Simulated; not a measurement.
**WS2 (layered bulk) (P6_3/mmc): band gap by G0W0 on PBEsol**

Aim: the quasiparticle gap of WS2 (layered bulk) (P6_3/mmc), starting from PBEsol.

Calculated with an electronic-structure code; PBEsol, then G0W0 on it, plane waves, PAW.

### Step 1. Set-up

The structure is hexagonal, space group P6_3/mmc (No. 194). The conventional cell has a = 3.185 Å, b = 3.185 Å, c = 12.480 Å, α = 90.00°, β = 90.00°, γ = 120.00°. W has 6 S at 2.42 Å nearest. Nearest to S lie 3 W at 2.42 Å. It derives from S2W1. Farther neighbours and most contacts between anions are not listed.

As a file:

```cif
data_structure
_symmetry_space_group_name_H-M 'P 1'
_symmetry_Int_Tables_number 1
_cell_length_a 3.1850
_cell_length_b 3.1850
_cell_length_c 12.4800
_cell_angle_alpha 90.000
_cell_angle_beta 90.000
_cell_angle_gamma 120.000
_cell_volume 109.64
loop_
_atom_site_label
_atom_site_type_symbol
_atom_site_fract_x
_atom_site_fract_y
_atom_site_fract_z
_atom_site_occupancy
W1 W 0.33333 0.66667 0.25000 1
S2 S 0.66667 0.33333 0.37580 1
S3 S 0.66667 0.33333 0.12420 1
W4 W 0.66667 0.33333 0.75000 1
S5 S 0.33333 0.66667 0.87580 1
S6 S 0.33333 0.66667 0.62420 1
```

The start is a generated structure, not a measured one. Spin-orbit coupling is left out unless a step names it.

The logs state that the PAW files were generated under PBE.

### Step 2. Relaxation

The structure is relaxed first.

This step: DFT, PBEsol-D3(BJ), plane waves, PAW; PAW set soft_1.

The input, input.yaml:

```yaml
crystal:
  lattice:
    - [3.185, 0.0, 0.0]
    - [-1.5925, 2.7582909111, 0.0]
    - [0.0, 0.0, 12.4800000017]
  atoms:
    - { symbol: W, position: [0.3333333333, 0.6666666667, 0.25] }
    - { symbol: S, position: [0.6666666667, 0.3333333333, 0.3758012821] }
    - { symbol: S, position: [0.6666666667, 0.3333333333, 0.1241987179] }
    - { symbol: W, position: [0.6666666667, 0.3333333333, 0.75] }
    - { symbol: S, position: [0.3333333333, 0.6666666667, 0.8758012821] }
    - { symbol: S, position: [0.3333333333, 0.6666666667, 0.6241987179] }
kpoints:
  mp_grid: { grid: [9, 9, 2] }
hamiltonian:
  xc: pbesol
  dispersion: d3bj
  pseudopotentials: { kind: paw, paw: { folder: soft_1 }, xc_functional: pbe }
scf:
  occupations: { method: fermi_dirac, width: 0.02 }
relax:
  f_tol: 0.01
  max_steps: 100
  cell: {}
```

Command:

```console
> dft run input.yaml --threads 2 --pin off --max-ram 92160MiB --backend cuda --events-out ev --progress --plain --runs-dir out --devices 1 --max-vram 13GiB
```

Numbers of over 12 decimals in the logs are rounded to 6 here.

What it wrote:

```text
GPUs: using 1 of 1 available (devices: 1).
Engine: dft, x86_64-unknown-linux-gnu
Pseudopotentials: kind: paw
Pseudopotential: W, paw, valence charge 14, recommended cutoff 420 eV (normal), soft_1/W.paw
Pseudopotential: S, paw, valence charge 6, recommended cutoff 420 eV (normal), soft_1/S.paw
Functional definition: PBEsol
  exchange = pbesol_x
  correlation = pbesol_c
device memory: the entry about to start is reckoned to put 1.3 GiB on a device that reports 25.9 GiB free (of which the cap on the GPU budget leaves the run 13.0 GiB)
GPU FFT provider: cuFFT
GPU libraries: cuBLAS 13.8.2, cuFFT 12.4.0, cuSOLVER 12.3.4
Crystal: 6 atoms, lattice volume = 109.639 Å³
Basis set: ecut = 420 eV, 2153 PW (Γ), exchange–correlation on 48×48×180 points (8 copies of the dense FFT grid, shifted against one another)
Bands: 32, of which v1, the nominal top of the filled ones, is band 26 counted from 1 (25 counted from 0)
Symmetry: 24 space group operations
Space group: P63/mmc (ITA 194), of the structure as read, at distance tolerance 4.8e-5 Å
k-points: 24 of 162
Non-local potential: W, projectors of the file, l = 0: 3, l = 1: 2, l = 2: 2, l = 3: 1
Non-local potential: S, projectors of the file, l = 0: 2, l = 1: 2, l = 2: 1
PAW form: soft (Blöchl's): semilocal exchange-correlation on the pseudo side does not see the compensation charge
PAW frozen core: W, regenerated for the run's functional, and the local potential with it (the file was generated under x = pbe(κ = 0.804, μ = 0.219515), c = pbe(β = 0.066725))
PAW frozen core: S, regenerated for the run's functional, and the local potential with it (the file was generated under x = pbe(κ = 0.804, μ = 0.219515), c = pbe(β = 0.066725))
PAW one-centre angular grid: W, 590 points (default); XC on 64 Gauss nodes
PAW one-centre angular grid: S, 110 points (default); XC on 64 Gauss nodes
Initial density: superposition of atomic densities (chi_scale 0.1, normalization cell, long waves kept (reshape's long-wave potential 0.03 eV rms))
Initial wavefunctions: pseudopotential atomic-orbital guess
GPU buffer pool allocated for 51840 grid points (all kernels)
GPU transforms: local potential and band sums: pruned to the plane-wave sphere, on 24×24×90
Functional: x = pbesol(κ = 0.804, μ = 0.123457), c = pbesol(β = 0.046)
SCF iter   1: F=—  HF=-24063.244844 eV  |F-HF|=—  |Δ(HF+E_count)|=         —  Δρ=3.98e-2  dr2=2.87e0  ethr=3.10e-3  ⟨swp⟩=7.8  Hψ=4093  notcnv=0
preconditioner: auto → Resta (q_TF=auto, 2.409 Å⁻¹)  ε∞=7.4  [insulator: Δε(μ)=0.821 eV  Ē_g=8.439 eV  σ=0.020 eV  W_gap=1.00  n_scr=26 (ndim 8)  ℏωp=21.3 eV  f_vac=0.004  D(μ)=0.00/eV (n_scr^D=0)  ε∞_Penn≈7.4]
SCF iter   2: F=—  HF=-24062.630912 eV  |F-HF|=—  |Δ(HF+E_count)|=   6.14e-1  Δρ=2.28e-2  dr2=9.28e-1  ethr=3.10e-3  ⟨swp⟩=2.7  Hψ=1287  notcnv=0
SCF iter   3: F=—  HF=-24062.388333 eV  |F-HF|=—  |Δ(HF+E_count)|=   2.43e-1  Δρ=4.76e-3  dr2=2.62e-2  ethr=1.78e-3  ⟨swp⟩=3.0  Hψ=1357  notcnv=0
SCF iter   4: F=—  HF=-24062.387394 eV  |F-HF|=—  |Δ(HF+E_count)|=   9.40e-4  Δρ=2.55e-3  dr2=1.16e-2  ethr=5.03e-5  ⟨swp⟩=3.6  Hψ=2056  notcnv=0
SCF iter   5: F=—  HF=-24062.386545 eV  |F-HF|=—  |Δ(HF+E_count)|=   8.49e-4  Δρ=1.17e-3  dr2=3.59e-3  ethr=2.22e-5  ⟨swp⟩=2.3  Hψ=1190  notcnv=0
SCF iter   6: F=—  HF=-24062.385874 eV  |F-HF|=—  |Δ(HF+E_count)|=   6.70e-4  Δρ=3.21e-4  dr2=1.16e-4  ethr=6.90e-6  ⟨swp⟩=2.5  Hψ=1342  notcnv=0
SCF iter   7: F=—  HF=-24062.385823 eV  |F-HF|=—  |Δ(HF+E_count)|=   5.11e-5  Δρ=7.11e-5  dr2=8.84e-6  ethr=2.23e-7  ⟨swp⟩=2.0  Hψ=1188  notcnv=0
SCF iter   8: F=—  HF=-24062.386072 eV  |F-HF|=—  |Δ(HF+E_count)|=   2.49e-4  Δρ=1.03e-5  dr2=1.14e-7  ethr=1.70e-8  ⟨swp⟩=2.2  Hψ=1209  notcnv=0
SCF iter   9: F=-24062.386073 eV  HF=-24062.386073 eV  |F-HF|=8.98e-9  |Δ(HF+E_count)|=   3.29e-7  Δρ=3.07e-6  dr2=1.89e-8  ethr=1.92e-10  ⟨swp⟩=5.5  Hψ=2920  notcnv=0
SCF 1 converged in 9 iterations: F = -24062.386073 eV  dr2 = 1.89e-8
  greatest PAW one-centre occupation: 0.999 electrons in one spin orbital (limit 2), on the W atom at site 3 (counted from 0), in its partial waves of l = 0
relax step   1: F+E_penalty+E_count = -24062.38607279 eV  Δ(F+E_penalty+E_count) = +0.000e0 eV  max|allowed force component| = 3.181e-1 eV/Å  Δτ_max = 0.0000 Å  P = -7.288 GPa  Ω = 109.639 Å³  (9 SCF iters, dr2 threshold 1.00e-7 eV, accepted)
[... from here on, the SCF cycles and remarks between the steps are left out ...]
relax step   2: F+E_penalty+E_count = -24062.42903380 eV  Δ(F+E_penalty+E_count) = -4.296e-2 eV  max|allowed force component| = 1.825e-1 eV/Å  Δτ_max = 0.1213 Å  P = +5.455 GPa  Ω = 94.686 Å³  energy of the carried Pulay correction = +4.904e-3 eV  (7 SCF iters, dr2 threshold 6.00e-7 eV, accepted)
relax step   3: F+E_penalty+E_count = -24062.58246666 eV  Δ(F+E_penalty+E_count) = -1.534e-1 eV  max|allowed force component| = 9.185e-2 eV/Å  Δτ_max = 0.0394 Å  P = -1.119 GPa  Ω = 100.305 Å³  energy of the carried Pulay correction = +2.979e-3 eV  (7 SCF iters, dr2 threshold 6.00e-7 eV, accepted)
relax step   4: F+E_penalty+E_count = -24062.58698109 eV  Δ(F+E_penalty+E_count) = -4.514e-3 eV  max|allowed force component| = 6.834e-2 eV/Å  Δτ_max = 0.0249 Å  P = -0.210 GPa  Ω = 98.507 Å³  energy of the carried Pulay correction = +3.584e-3 eV  (7 SCF iters, dr2 threshold 6.00e-7 eV, accepted)
relax step   5: F+E_penalty+E_count = -24062.58649498 eV  Δ(F+E_penalty+E_count) = +4.861e-4 eV  max|allowed force component| = 1.363e-1 eV/Å  Δτ_max = 0.0182 Å  P = +0.724 GPa  Ω = 99.012 Å³  energy of the carried Pulay correction = +3.413e-3 eV  (5 SCF iters, dr2 threshold 2.92e-7 eV, rejected (line search))
relax step   6: F+E_penalty+E_count = -24062.58807624 eV  Δ(F+E_penalty+E_count) = -1.095e-3 eV  max|allowed force component| = 1.195e-2 eV/Å  Δτ_max = 0.0067 Å  P = +0.031 GPa  Ω = 98.732 Å³  energy of the carried Pulay correction = +3.507e-3 eV  (8 SCF iters, accepted)
relax step   7: F+E_penalty+E_count = -24062.58821177 eV  Δ(F+E_penalty+E_count) = -1.355e-4 eV  max|allowed force component| = 1.065e-3 eV/Å  Δτ_max = 0.0041 Å  P = -0.004 GPa  Ω = 98.962 Å³  energy of the carried Pulay correction = +3.430e-3 eV  (5 SCF iters, dr2 threshold 5.74e-8 eV, accepted)
relax step   8: F+E_penalty+E_count = -24062.58532049 eV  Δ(F+E_penalty+E_count) = +2.891e-3 eV  max|allowed force component| = 6.224e-4 eV/Å  Δτ_max = 0.0000 Å  P = -0.017 GPa  Ω = 98.962 Å³  stress off target by 2.10e-2 GPa  SCF on the basis re-selected at this cell (its energy is not comparable with the rows above)  (6 SCF iters)
basis re-selected at this cell: Δ(F+E_penalty+E_count) = +2.891e-3 eV, ΔP = -0.013 GPa vs the last step (what re-selecting the basis moved, of the pressure what is left beyond the Pulay correction that the steps carried, after the strain that the cell walked since its last selection, with what the two solves' SCF thresholds leave and, on support functions, any second-order correction that the steps lacked; it is no measure of the basis error at this ecutwfc). The dense FFT grid was sized anew with the basis: this SCF ran on 24×24×80 points, the steps before it on 24×24×90, so part of this shift can come from that change (see relax.cell in the input reference). [rest of the remark cut]
SCF converged after 6 iterations
Free energy (F): -24062.585320 eV
Harris-Foulkes:  -24062.585320 eV  (|F-HF|=5.09e-11)
Internal energy: -24062.585320 eV  (E = F + TS)
E sigma→0 (E₀):  -24062.585320 eV
Fermi energy:    13.347437 eV
--- Per-component energies (eV) ---
  E_band       = -317.849257
  E_kinetic    = 1274.567430
  E_local      = -3030.854300  (includes V_loc(G=0)·N_el)
  E_nonlocal   = 94.007288
  E_hartree    = 1254.874891
  E_xc         = -887.800595
  E_vxc        = -797.859598  (∫ρ·V_xc dr)
  E_paw        = -19271.706000  (= ΣΔE_a)
  E_vpaw       = -367.460211  (= ΣTr[D̂ρ^β])
  E_aug_tail   = 0.000308  (compensation charges beyond the density's cutoff)
  E_ewald      = -3493.869098
  E_disp       = -2.496757  (pairwise vdW)
  E_core_change = 0.691513  (= ΣΔE_core)
  E_smearing   = -0.000000  (= −TS)
  E_closure    = 0.000000  (closes the sum)
  Σ components = -24062.585320   (vs F -24062.585320, Δ=0.00e0)
--- Forces (eV/Å), atoms counted from 1 ---
  atom   1  W     -0.00000000     0.00000000     0.00000000
  atom   2  S      0.00000000    -0.00000000    -0.00062245
  atom   3  S      0.00000000    -0.00000000     0.00062245
  atom   4  W      0.00000000    -0.00000000    -0.00000000
  atom   5  S     -0.00000000     0.00000000    -0.00062245
  atom   6  S     -0.00000000     0.00000000     0.00062245
  max |Σ_I F_I| component: 5.78e-18 eV/Å
--- Stress (GPa, compression-positive) ---
       -0.015428       0.000000       0.000000
       -0.000000      -0.015428       0.000000
        0.000000       0.000000      -0.020990
  P = ⅓ Tr σ = -0.0173 GPa (-0.173 kbar)
--- Band table (eV; the first three rows and the last of 24) ---
  k-point 0: bands = [... 22 lower, 10.6946, 11.3821, 11.7139, 12.9788, 15.1832, 15.1832, 15.2007, 15.2007, ... 2 higher]
  k-point 1: bands = [... 22 lower, 10.6437, 10.6437, 12.6680, 12.6680, 15.1732, 15.1732, 15.1732, 15.1732, ... 2 higher]
  k-point 2: bands = [... 22 lower, 10.6424, 11.4298, 11.7668, 12.4620, 14.8887, 14.9651, 15.0518, 15.1842, ... 2 higher]
  k-point 23: bands = [... 22 lower, 9.6195, 9.6195, 12.1127, 12.1127, 14.2428, 14.2428, 15.2483, 15.2483, ... 2 higher]
--- Relaxed structure (7 steps of the walk, 6 accepted, 1 SCFs on fresh bases) ---
  F+E_penalty+E_count = -24062.58532049 eV   max|allowed force component| = 6.224e-4 eV/Å   (the final SCF, on the basis selected at the relaxed cell)
  cell:  # Å, volume = 98.9622 Å³
    - [3.114988, 0, 0]
    - [-1.557494, 2.697658, 0]
    - [0, 0, 11.776770]
  atoms:
    - { symbol: W, position: [0.333333, 0.666667, 0.250000] }
    - { symbol: S, position: [0.666667, 0.333333, 0.383505] }
    - { symbol: S, position: [0.666667, 0.333333, 0.116495] }
    - { symbol: W, position: [0.666667, 0.333333, 0.750000] }
    - { symbol: S, position: [0.333333, 0.666667, 0.883505] }
    - { symbol: S, position: [0.333333, 0.666667, 0.616495] }
```

The job ended after 7.1 s (1 × NVIDIA H100 80GB HBM3 (shared by 6 runs) with 2 threads of AMD EPYC 7R13 (Zen 3), shared host; peak memory 0.99 GiB; 7 s of CPU time).

Relaxation path:

```
step  energy less that of the first step (eV)  largest force component (eV/Å)  pressure (GPa)  volume (Å³)
   1                                   0.0000                          0.3181           -7.29       109.64
   2                                  -0.0430                          0.1825            5.45        94.69
   3                                  -0.1964                          0.0919           -1.12       100.30
   4                                  -0.2009                          0.0683           -0.21        98.51
   5                                  -0.2004                          0.1363            0.72        99.01
   6                                  -0.2020                          0.0120            0.03        98.73
   7                                  -0.2021                          0.0011            0.00        98.96
  8*                                  -0.1992                          0.0006           -0.02        98.96
```

Relaxation steps marked * repeat the geometry before them on a plane-wave basis chosen anew for their cell, so energy and pressure can jump there. Relaxation step 5 was tried and not accepted.

The run keeps the 24 symmetry operations that it works with, so distortions that break them were not tested.

```
conventional cell, symmetrised  before   after  change
                         a (Å)   3.185   3.115  -2.2 %
                         b (Å)   3.185   3.115  -2.2 %
                         c (Å)  12.480  11.777  -5.6 %
              volume (Å³/atom)   18.27   16.49  -9.7 %
```

The atoms that moved most (Å, as changes of fractional coordinates times the final cell):

```
atom     dx     dy      dz  length
  S5  0.000  0.000   0.091   0.091
  S3  0.000  0.000  -0.091   0.091
  S2  0.000  0.000   0.091   0.091
  S6  0.000  0.000  -0.091   0.091
```

Final coordinates:

```cif
data_structure
_symmetry_space_group_name_H-M 'P 1'
_symmetry_Int_Tables_number 1
_cell_length_a 3.1150
_cell_length_b 3.1150
_cell_length_c 11.7768
_cell_angle_alpha 90.000
_cell_angle_beta 90.000
_cell_angle_gamma 120.000
_cell_volume 98.96
loop_
_atom_site_label
_atom_site_type_symbol
_atom_site_fract_x
_atom_site_fract_y
_atom_site_fract_z
_atom_site_occupancy
W1 W 0.33333 0.66667 0.25000 1
S2 S 0.66667 0.33333 0.38351 1
S3 S 0.66667 0.33333 0.11649 1
W4 W 0.66667 0.33333 0.75000 1
S5 S 0.33333 0.66667 0.88351 1
S6 S 0.33333 0.66667 0.61649 1
```

The program's warnings for this run: band table not solved further.

(Part 1 of 3 ends here.)

[Paths, hosts, dates, memory and timing lines, banners, echoed tables and standing remarks are left out of the program output.]

[Logs are printed without paths, hosts, clocks, repeated set-up lines and the standing remarks that a program may print on its own settings, such as how far it seeks lower states.]

[Runs of the session that timed out or met a known fault of the program may be left out.]

[Cells called generated may have been cut or substituted from an entry of the Crystallography Open Database or the Materials Project.]

[Hosts, paths, dates, database ids (printed as entryN), source tags and the programs' standing remarks are cut or masked in the printed files.]

[Where an RPA ε∞ is given, it is that of the G0W0 mesh and is not shown converged in it. Names of k-points follow the symmetry that the program found, which can be lower than the space group named. Band edges on a path are those of the sampled points; other points can move an edge, and change direct to indirect where valleys lie close.]

[Hybrid gaps are those of their k-mesh and are not shown converged in it.]
